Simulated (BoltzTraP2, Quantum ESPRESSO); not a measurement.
# YSb (invented, zincblende type): band edges, effective masses and transport, part 4 of 6

How do electrons and holes move in YSb (invented, zincblende type)? Find the band edges, their curvature and the transport coefficients against doping.

Quantum ESPRESSO 7.5; DFT PBE, scalar-relativistic, plane waves, SSSP efficiency pseudopotentials.

So far, gap on the ground-state mesh (eV): step 2 (a first look on a coarse mesh) 1.60; step 3 (relaxing the structure) 1.47. The relaxed cell has a = 6.950 Å (conventional setting).

### 5. Band mesh and path

A mesh of 16×16×16 points at fixed density shows where the extrema lie and feeds the interpolation.

Input file nscf.in:

```
&CONTROL
  verbosity = 'high'
  calculation = 'nscf'
  prefix      = 'x'
  outdir      = './tmp'
  pseudo_dir  = './pseudo'
/
&SYSTEM
  nbnd = 21
  ibrav       = 0
  nat         = 2
  ntyp        = 2
  ecutwfc     = 45.0
  ecutrho     = 360.0
  occupations = 'fixed'
/
&ELECTRONS
  diago_full_acc = .true.
  diago_thr_init = 1.0d-9
  conv_thr         = 1.0d-12
  mixing_beta      = 0.7
  electron_maxstep = 100
/
ATOMIC_SPECIES
 Y      88.9058  Y.upf
 Sb    121.7600  Sb.upf
CELL_PARAMETERS angstrom
     0.000000000    3.474765682    3.474765682
     3.474765682    0.000000000    3.474765682
     3.474765682    3.474765682    0.000000000
ATOMIC_POSITIONS crystal
 Y      0.000000000   0.000000000   0.000000000
 Sb     0.250000000   0.250000000   0.250000000
K_POINTS automatic
 16 16 16 0 0 0
```

The run is started by

```bash
$ OMP_NUM_THREADS=1 mpirun -n 4 pw.x -nk 4 -in nscf.in > nscf.out
```

Output:

```text
[banner, memory and clock lines left out]
Program PWSCF v.7.5

     Atomic positions and unit cell read from directory:
     ./tmp/x.save/

     Message from routine setup:
     using ibrav=0 with symmetry is DISCOURAGED, use correct ibrav instead

     G-vector sticks info

     bravais-lattice index     =            0
     lattice parameter (alat)  =       9.2862  a.u.
     unit-cell volume          =     566.2434 (a.u.)^3
     number of atoms/cell      =            2
     number of atomic types    =            2
     number of electrons       =        26.00
     number of Kohn-Sham states=           21
     kinetic-energy cutoff     =      45.0000  Ry
     charge density cutoff     =     360.0000  Ry
     Exchange-correlation=  SLA  PW   PBX  PBC
                           (   1   4   3   4   0   0   0)

     celldm(1)=   9.286229  celldm(2)=   0.000000  celldm(3)=   0.000000
     celldm(4)=   0.000000  celldm(5)=   0.000000  celldm(6)=   0.000000

     crystal axes: (cart. coord. in units of alat)
               a(1) = (   0.000000   0.707107   0.707107 )
               a(2) = (   0.707107   0.000000   0.707107 )
               a(3) = (   0.707107   0.707107   0.000000 )

     reciprocal axes: (cart. coord. in units 2 pi/alat)
               b(1) = ( -0.707107  0.707107  0.707107 )
               b(2) = (  0.707107 -0.707107  0.707107 )
               b(3) = (  0.707107  0.707107 -0.707107 )

     PseudoPot. # 1 for Y  read from file:
     ./pseudo/Y.upf
     Pseudo is Ultrasoft + core correction, Zval = 11.0
     Using radial grid of  885 points,  6 beta functions with:
                l(1) =   0
                l(2) =   0
                l(3) =   1
                l(4) =   1
                l(5) =   2
                l(6) =   2
     Q(r) pseudized with  6 coefficients,  rinner =    1.200   1.200   1.200
                                                       1.200   1.200

     PseudoPot. # 2 for Sb read from file:
     ./pseudo/Sb.upf
     Pseudo is Ultrasoft + core correction, Zval = 15.0
     Using radial grid of  891 points,  6 beta functions with:
                l(1) =   0
                l(2) =   0
                l(3) =   1
                l(4) =   1
                l(5) =   2
                l(6) =   2
     Q(r) pseudized with  8 coefficients,  rinner =    1.350   1.350   1.350
                                                       1.350   1.350

     atomic species   valence    mass     pseudopotential
     Y                11.00    88.90580     Y ( 1.00)
     Sb               15.00   121.76000     Sb( 1.00)

     24 Sym. Ops. (no inversion) found

   Cartesian axes

     site n.     atom                  positions (alat units)
         1        Y      tau(   1) = (   0.0000000   0.0000000   0.0000000  )
         2        Sb     tau(   2) = (   0.3535534   0.3535534   0.3535534  )

   Crystallographic axes

     site n.     atom                  positions (cryst. coord.)
         1        Y      tau(   1) = (  0.0000000  0.0000000  0.0000000  )
         2        Sb     tau(   2) = (  0.2500000  0.2500000  0.2500000  )

     number of k points=   145
                       cart. coord. in units 2pi/alat
        k(    1) = (   0.0000000   0.0000000   0.0000000), wk =   0.0004883
        k(    2) = (   0.0441942   0.0441942  -0.0441942), wk =   0.0039062
        k(    3) = (   0.0883883   0.0883883  -0.0883883), wk =   0.0039062
        k(    4) = (   0.1325825   0.1325825  -0.1325825), wk =   0.0039062
        k(    5) = (   0.1767767   0.1767767  -0.1767767), wk =   0.0039062
        k(    6) = (   0.2209709   0.2209709  -0.2209709), wk =   0.0039062
        [...]

                       cryst. coord.
        k(    1) = (   0.0000000   0.0000000   0.0000000), wk =   0.0004883
        k(    2) = (   0.0000000   0.0000000   0.0625000), wk =   0.0039062
        k(    3) = (   0.0000000   0.0000000   0.1250000), wk =   0.0039062
        k(    4) = (  -0.0000000  -0.0000000   0.1875000), wk =   0.0039062
        k(    5) = (   0.0000000   0.0000000   0.2500000), wk =   0.0039062
        k(    6) = (   0.0000000   0.0000000   0.3125000), wk =   0.0039062
        [...]

     Dense  grid:    65427 G-vectors     FFT dimensions: (  60,  60,  60)

     Smooth grid:    23049 G-vectors     FFT dimensions: (  40,  40,  40)

     Dynamical RAM for                 wfc:       0.92 MB

     Dynamical RAM for     wfc (w. buffer):       0.92 MB

     Dynamical RAM for           str. fact:       2.00 MB

     Dynamical RAM for           local pot:       0.00 MB

     Dynamical RAM for          nlocal pot:       1.59 MB

     Dynamical RAM for                qrad:       3.05 MB

     Dynamical RAM for          rho,v,vnew:       7.94 MB

     Dynamical RAM for           G-vectors:       3.92 MB

     Dynamical RAM for          h,s,v(r/c):       0.08 MB

     Dynamical RAM for          <psi|beta>:       0.01 MB

     Dynamical RAM for                 psi:       1.85 MB

     Dynamical RAM for                hpsi:       1.85 MB

     Dynamical RAM for                spsi:       1.85 MB

     Dynamical RAM for      wfcinit/wfcrot:       1.86 MB

     Dynamical RAM for           addusdens:      47.42 MB

     Check: negative core charge=   -0.000004

     The potential is recalculated from file :
     ./tmp/x.save/charge-density

     negative rho (up, down):  4.255E-02 0.000E+00
     Starting wfcs are   22 randomized atomic wfcs

     Band Structure Calculation
     Davidson diagonalization with overlap

     Computing kpt #:     1  of    37 on this pool

     Computing kpt #:     2  of    37 on this pool

     Computing kpt #:     3  of    37 on this pool

     Computing kpt #:     4  of    37 on this pool

     Computing kpt #:     5  of    37 on this pool

     Computing kpt #:     6  of    37 on this pool

     Computing kpt #:     7  of    37 on this pool

     Computing kpt #:     8  of    37 on this pool

     Computing kpt #:     9  of    37 on this pool

     Computing kpt #:    10  of    37 on this pool

     Computing kpt #:    11  of    37 on this pool

     Computing kpt #:    12  of    37 on this pool

     Computing kpt #:    13  of    37 on this pool

     Computing kpt #:    14  of    37 on this pool

     Computing kpt #:    15  of    37 on this pool

     Computing kpt #:    16  of    37 on this pool

[...]
Computing kpt #:    30  of    37 on this pool

     Computing kpt #:    31  of    37 on this pool

     Computing kpt #:    32  of    37 on this pool

     Computing kpt #:    33  of    37 on this pool

     Computing kpt #:    34  of    37 on this pool

     Computing kpt #:    35  of    37 on this pool

     Computing kpt #:    36  of    37 on this pool

     Computing kpt #:    37  of    37 on this pool

     ethr =  1.00E-09,  avg # of iterations = 27.7

     End of band structure calculation

          k = 0.0000 0.0000 0.0000 (  2891 PWs)   bands (ev):

   -37.1504 -21.4864 -21.4864 -21.4864 -21.4623 -21.4623 -17.1022 -17.1022
   -17.1022  -2.6496   4.7351   4.7351   4.7351   8.0042   8.0042   8.0561
    11.3880  11.3880  11.3880  12.3846  12.3846

          k = 0.0442 0.0442-0.0442 (  2846 PWs)   bands (ev):

   -37.1504 -21.4863 -21.4863 -21.4860 -21.4622 -21.4622 -17.1037 -17.1024
   -17.1024  -2.6310   4.6612   4.7457   4.7457   7.9864   7.9864   8.1841
    11.1934  11.3772  11.3772  12.2968  12.4036

          k = 0.0884 0.0884-0.0884 (  2842 PWs)   bands (ev):

   -37.1503 -21.4860 -21.4860 -21.4851 -21.4622 -21.4622 -17.1083 -17.1032
   -17.1032  -2.5774   4.4751   4.7753   4.7753   7.9451   7.9451   8.5211
    10.7066  11.2945  11.2945  12.1041  12.5046

          k = 0.1326 0.1326-0.1326 (  2869 PWs)   bands (ev):

   -37.1502 -21.4857 -21.4857 -21.4837 -21.4623 -21.4623 -17.1151 -17.1043
   -17.1043  -2.4956   4.2440   4.8176   4.8176   7.9085   7.9085   8.9530
    10.1076  11.0786  11.0786  11.9369  12.7347

     [... levels at further points cut ...]
          k =-0.7071 0.3536 0.0000 (  2872 PWs)   bands (ev):

   -37.1494 -21.4827 -21.4822 -21.4766 -21.4627 -21.4620 -17.1406 -17.1217
   -17.1185  -1.9400   4.1183   4.1868   5.1726   6.7970   7.9229   8.4303
     8.9669   9.7275  12.8653  12.8792  13.1153

     highest occupied, lowest unoccupied level (ev):     5.2493    6.7178

     XML data file, pseudopotentials, collected wavefunctions
```

The job ended after 20 s (4 MPI ranks of Arm Neoverse V1, shared host; peak memory 0.11 GiB).

Numbers from this step:

- gap on the band mesh: 1.468 eV

### 6. Bands along a path

The levels are followed along a path through the zone.

A path through the symmetry points, for the eye.

bands.in, as its differences from nscf.in of step 5:

```diff
@@ -2,3 +2,3 @@
   verbosity = 'high'
-  calculation = 'nscf'
+  calculation = 'bands'
   prefix      = 'x'
@@ -33,3 +33,12 @@
  Sb     0.250000000   0.250000000   0.250000000
-K_POINTS automatic
- 16 16 16 0 0 0
+K_POINTS crystal
+ 50
+   0.000000000  0.000000000  0.000000000 1
+  -0.062500000 -0.062500000  0.000000000 1
+  -0.125000000 -0.125000000  0.000000000 1
+  -0.187500000 -0.187500000  0.000000000 1
+  -0.250000000 -0.250000000  0.000000000 1
+  -0.312500000 -0.312500000  0.000000000 1
+  -0.375000000 -0.375000000  0.000000000 1
+  -0.437500000 -0.437500000  0.000000000 1
+      [... 42 more points cut here ...]
```

The run is started by

```bash
$ OMP_NUM_THREADS=1 mpirun -n 4 pw.x -nk 4 -in bands.in > bands.out
```

Output:

```text
[banner, memory and clock lines left out]
Program PWSCF v.7.5

     Atomic positions and unit cell read from directory:
     ./tmp/x.save/

     Message from routine setup:
     using ibrav=0 with symmetry is DISCOURAGED, use correct ibrav instead

     G-vector sticks info

     bravais-lattice index     =            0
     lattice parameter (alat)  =       9.2862  a.u.
     unit-cell volume          =     566.2434 (a.u.)^3
     number of atoms/cell      =            2
     number of atomic types    =            2
     number of electrons       =        26.00
     number of Kohn-Sham states=           21
     kinetic-energy cutoff     =      45.0000  Ry
     charge density cutoff     =     360.0000  Ry
     Exchange-correlation=  SLA  PW   PBX  PBC
                           (   1   4   3   4   0   0   0)

     celldm(1)=   9.286229  celldm(2)=   0.000000  celldm(3)=   0.000000
     celldm(4)=   0.000000  celldm(5)=   0.000000  celldm(6)=   0.000000

     crystal axes: (cart. coord. in units of alat)
               a(1) = (   0.000000   0.707107   0.707107 )
               a(2) = (   0.707107   0.000000   0.707107 )
               a(3) = (   0.707107   0.707107   0.000000 )

     reciprocal axes: (cart. coord. in units 2 pi/alat)
               b(1) = ( -0.707107  0.707107  0.707107 )
               b(2) = (  0.707107 -0.707107  0.707107 )
               b(3) = (  0.707107  0.707107 -0.707107 )

     PseudoPot. # 1 for Y  read from file:
     ./pseudo/Y.upf
     Pseudo is Ultrasoft + core correction, Zval = 11.0
     Using radial grid of  885 points,  6 beta functions with:
                l(1) =   0
                l(2) =   0
                l(3) =   1
                l(4) =   1
                l(5) =   2
                l(6) =   2
     Q(r) pseudized with  6 coefficients,  rinner =    1.200   1.200   1.200
                                                       1.200   1.200

     PseudoPot. # 2 for Sb read from file:
     ./pseudo/Sb.upf
     Pseudo is Ultrasoft + core correction, Zval = 15.0
     Using radial grid of  891 points,  6 beta functions with:
                l(1) =   0
                l(2) =   0
                l(3) =   1
                l(4) =   1
                l(5) =   2
                l(6) =   2
     Q(r) pseudized with  8 coefficients,  rinner =    1.350   1.350   1.350
                                                       1.350   1.350

     atomic species   valence    mass     pseudopotential
     Y                11.00    88.90580     Y ( 1.00)
     Sb               15.00   121.76000     Sb( 1.00)

     24 Sym. Ops. (no inversion) found

   Cartesian axes

     site n.     atom                  positions (alat units)
         1        Y      tau(   1) = (   0.0000000   0.0000000   0.0000000  )
         2        Sb     tau(   2) = (   0.3535534   0.3535534   0.3535534  )

   Crystallographic axes

     site n.     atom                  positions (cryst. coord.)
         1        Y      tau(   1) = (  0.0000000  0.0000000  0.0000000  )
         2        Sb     tau(   2) = (  0.2500000  0.2500000  0.2500000  )

     number of k points=    50
                       cart. coord. in units 2pi/alat
        k(    1) = (   0.0000000   0.0000000   0.0000000), wk =   0.0400000
        k(    2) = (   0.0000000   0.0000000  -0.0883883), wk =   0.0400000
        k(    3) = (   0.0000000   0.0000000  -0.1767767), wk =   0.0400000
        k(    4) = (  -0.0000000   0.0000000  -0.2651650), wk =   0.0400000
        k(    5) = (   0.0000000   0.0000000  -0.3535534), wk =   0.0400000
        k(    6) = (   0.0000000  -0.0000000  -0.4419417), wk =   0.0400000
        [...]

                       cryst. coord.
        k(    1) = (   0.0000000   0.0000000   0.0000000), wk =   0.0400000
        k(    2) = (  -0.0625000  -0.0625000   0.0000000), wk =   0.0400000
        k(    3) = (  -0.1250000  -0.1250000   0.0000000), wk =   0.0400000
        k(    4) = (  -0.1875000  -0.1875000   0.0000000), wk =   0.0400000
        k(    5) = (  -0.2500000  -0.2500000   0.0000000), wk =   0.0400000
        k(    6) = (  -0.3125000  -0.3125000   0.0000000), wk =   0.0400000
        [...]

     Dense  grid:    65427 G-vectors     FFT dimensions: (  60,  60,  60)

     Smooth grid:    23049 G-vectors     FFT dimensions: (  40,  40,  40)

     Dynamical RAM for                 wfc:       0.92 MB

     Dynamical RAM for     wfc (w. buffer):       0.92 MB

     Dynamical RAM for           str. fact:       2.00 MB

     Dynamical RAM for           local pot:       0.00 MB

     Dynamical RAM for          nlocal pot:       1.59 MB

     Dynamical RAM for                qrad:       3.05 MB

     Dynamical RAM for          rho,v,vnew:       7.94 MB

     Dynamical RAM for           G-vectors:       3.92 MB

     Dynamical RAM for          h,s,v(r/c):       0.08 MB

     Dynamical RAM for          <psi|beta>:       0.01 MB

     Dynamical RAM for                 psi:       1.85 MB

     Dynamical RAM for                hpsi:       1.85 MB

     Dynamical RAM for                spsi:       1.85 MB

     Dynamical RAM for      wfcinit/wfcrot:       1.86 MB

     Dynamical RAM for           addusdens:      47.42 MB

     Check: negative core charge=   -0.000004

     The potential is recalculated from file :
     ./tmp/x.save/charge-density

     negative rho (up, down):  4.255E-02 0.000E+00
     Starting wfcs are   22 randomized atomic wfcs

     Band Structure Calculation
     Davidson diagonalization with overlap

     Computing kpt #:     1  of    13 on this pool

     Computing kpt #:     2  of    13 on this pool

     Computing kpt #:     3  of    13 on this pool

     Computing kpt #:     4  of    13 on this pool

     Computing kpt #:     5  of    13 on this pool

     Computing kpt #:     6  of    13 on this pool

     Computing kpt #:     7  of    13 on this pool

     Computing kpt #:     8  of    13 on this pool

     Computing kpt #:     9  of    13 on this pool

     Computing kpt #:    10  of    13 on this pool

     Computing kpt #:    11  of    13 on this pool

     Computing kpt #:    12  of    13 on this pool

     Computing kpt #:    13  of    13 on this pool

     ethr =  1.00E-09,  avg # of iterations = 28.4

     End of band structure calculation

          k = 0.0000 0.0000 0.0000 (  2891 PWs)   bands (ev):

   -37.1504 -21.4864 -21.4864 -21.4864 -21.4623 -21.4623 -17.1022 -17.1022
   -17.1022  -2.6496   4.7351   4.7351   4.7351   8.0042   8.0042   8.0561
    11.3880  11.3880  11.3880  12.3846  12.3846

          k = 0.0000 0.0000-0.0884 (  2846 PWs)   bands (ev):

   -37.1503 -21.4861 -21.4861 -21.4860 -21.4623 -21.4622 -17.1038 -17.1028
   -17.1028  -2.6248   4.6398   4.7483   4.7483   7.9350   8.0237   8.2276
    11.2459  11.2459  11.3940  12.1467  12.4699

          k = 0.0000 0.0000-0.1768 (  2858 PWs)   bands (ev):

   -37.1502 -21.4857 -21.4857 -21.4851 -21.4624 -21.4621 -17.1084 -17.1045
   -17.1045  -2.5533   4.4081   4.7881   4.7881   7.7470   8.0802   8.6844
    10.8846  10.8846  11.2335  11.7744  12.7109

          k =-0.0000 0.0000-0.2652 (  2878 PWs)   bands (ev):

   -37.1501 -21.4851 -21.4851 -21.4836 -21.4625 -21.4620 -17.1152 -17.1072
   -17.1072  -2.4438   4.1332   4.8534   4.8534   7.4904   8.1680   9.3182
    10.4148  10.4148  10.5603  11.8402  13.0929

     [... levels at further points cut ...]
          k = 0.0000 0.0000-0.7071 (  2874 PWs)   bands (ev):

   -37.1494 -21.4821 -21.4821 -21.4773 -21.4632 -21.4616 -17.1440 -17.1184
   -17.1184  -1.9389   3.4276   5.2493   5.2493   6.7178   7.8995   8.6000
     8.7622   8.7622  12.1082  12.7948  14.8462

     XML data file, pseudopotentials, collected wavefunctions
```

The job ended after 7.9 s (4 MPI ranks; peak memory 0.11 GiB; 31 s of CPU time).

Electronic bands along the path, in eV, zero at the Fermi or highest occupied level of the dense run; v1 is the highest filled band, c1 the lowest empty one:

| point | v3 | v2 | v1 | c1 | c2 | c3 | c4 |
| --- | --- | --- | --- | --- | --- | --- | --- |
| Γ | -0.51 | -0.51 | -0.51 | 2.75 | 2.75 | 2.81 | 6.14 |
| halfway | -1.37 | -0.31 | -0.31 | 1.97 | 3.03 | 4.51 | 4.67 |
| X | -1.82 | 0.00 | 0.00 | 1.47 | 2.65 | 3.35 | 3.51 |
| halfway | -1.73 | -0.22 | -0.02 | 1.50 | 2.69 | 3.17 | 3.73 |
| U | -1.47 | -0.67 | -0.07 | 1.65 | 2.87 | 2.91 | 3.99 |
| jump to K | -1.47 | -0.67 | -0.07 | 1.65 | 2.87 | 2.91 | 3.99 |
| halfway | -1.30 | -0.52 | -0.31 | 2.42 | 2.89 | 3.56 | 4.54 |
| Γ | -0.51 | -0.51 | -0.51 | 2.75 | 2.75 | 2.81 | 6.14 |
| halfway | -1.23 | -0.39 | -0.39 | 2.66 | 2.66 | 3.96 | 4.42 |
| L | -1.67 | -0.29 | -0.29 | 2.79 | 2.99 | 2.99 | 4.34 |
| halfway | -1.42 | -0.72 | -0.18 | 2.12 | 2.78 | 3.03 | 4.21 |
| W | -1.13 | -1.06 | -0.08 | 1.55 | 2.67 | 3.18 | 3.72 |
| halfway | -1.63 | -0.39 | -0.04 | 1.51 | 2.66 | 3.21 | 3.61 |
| X | -1.82 | 0.00 | 0.00 | 1.47 | 2.65 | 3.35 | 3.51 |

The electronic bands as a text plot (rows in eV, shown from -1.8 to 4.7 only):

```
    4.5 |     ++           +    +++         ++++++   +++++++
    4.2 |       ++            ++                 ++++++     +
    4.0 |    +    +      +++++   ++         +          ++    ++
    3.7 |       ++ ++ +++                  +             ++++++++
    3.4 |  ++      +++          +  ++        ++                ++
    3.2 |       +++   +++  +++++         ++    +       +++++++++
    2.9 |+++++++   ++    ++   +++++  ++++      ++++++++
    2.6 |++++        ++++  +++     ++++++++++++   +++  ++++++++++
    2.4 |    +              +++++++                  +
    2.1 |     ++                                      +
    1.8 |       ++         +                           ++
    1.5 |         +++++++++                              ++++++++
    1.3 |
    1.0 |
    0.7 |
    0.5 |
    0.2 |
   -0.1 |         ************                        ***********
   -0.3 |  *******     **     *******      ***********       **
   -0.6 |**              **   ***    ******          **
   -0.9 |  **              ***     **    ***           **  **
   -1.1 |    *             ***   **         *           ****
   -1.4 |     **         **   ***            **      ***    *
   -1.7 |       *********                      ******        ****
         Γ           X  U|K            Γ         L        W     X
```

The path shows a direct gap of 1.47 eV (valence top at X, conduction bottom at X).

(Continued in part 5 of 6.)

[Launcher and loader lines and one remark on files are left out of these logs.]

[Logs are printed without paths, hosts, clocks, repeated set-up lines and the standing remarks that a program may print on its own settings, such as how far it seeks lower states.]

[Hosts, paths, dates, database ids (printed as entryN), source tags and the programs' standing remarks are cut or masked in the printed files.]
